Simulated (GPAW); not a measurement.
Computed results, one entry a study.

```
WSi2As4 monolayer in an electric field
1.0
     3.61402    0.00000    0.00000
    -1.80701    3.12983    0.00000
     0.00000    0.00000   27.99970
As Si W
4 2 1
Direct
  0.00000 0.00000 0.32143
  0.33333 0.66667 0.44655
  0.33333 0.66667 0.55345
  0.00000 0.00000 0.67857
  0.33333 0.66667 0.36163
  0.33333 0.66667 0.63837
  0.00000 0.00000 0.50000
# method: GPAW, PAW setups; slab in vacuum (and 2 further levels or steps)
# program: GPAW 26.7.0
# settings of one run: mode pw, cutoff 400 eV, PBE, k mesh (9, 9), fermi-dirac smearing, smearing width 0.05 eV, nbands 200, dipole on, probe 6.8 Å, vac 9 Å
# cost: 9 runs, 79 min in all on 1 thread of Arm Neoverse V1, shared host (the runs of this entry)
# notes: The layer’s cell and atoms come from the relaxation; spin-orbit coupling and temperature are left out.
# work function, upper and lower face (Fermi level placed in the gap by the smearing): 4.440 and 4.454 eV
# ionisation energy from the upper face (highest filled level on the mesh): 4.79 eV
# electron affinity from the upper face (lowest empty Kohn-Sham level on the mesh): 4.08 eV
# dipole along the normal: 7.2e-4 e Å
# induced dipole per field: 0.751 e Å per V/Å
# out-of-plane polarisability per area, α/(ε0 A): 12.0 Å
```

[Logs are printed without paths, hosts, clocks, repeated set-up lines and the standing remarks that a program may print on its own settings, such as how far it seeks lower states.]

[Hosts, paths, dates, database ids (printed as entryN), source tags and the programs' standing remarks are cut or masked in the printed files.]
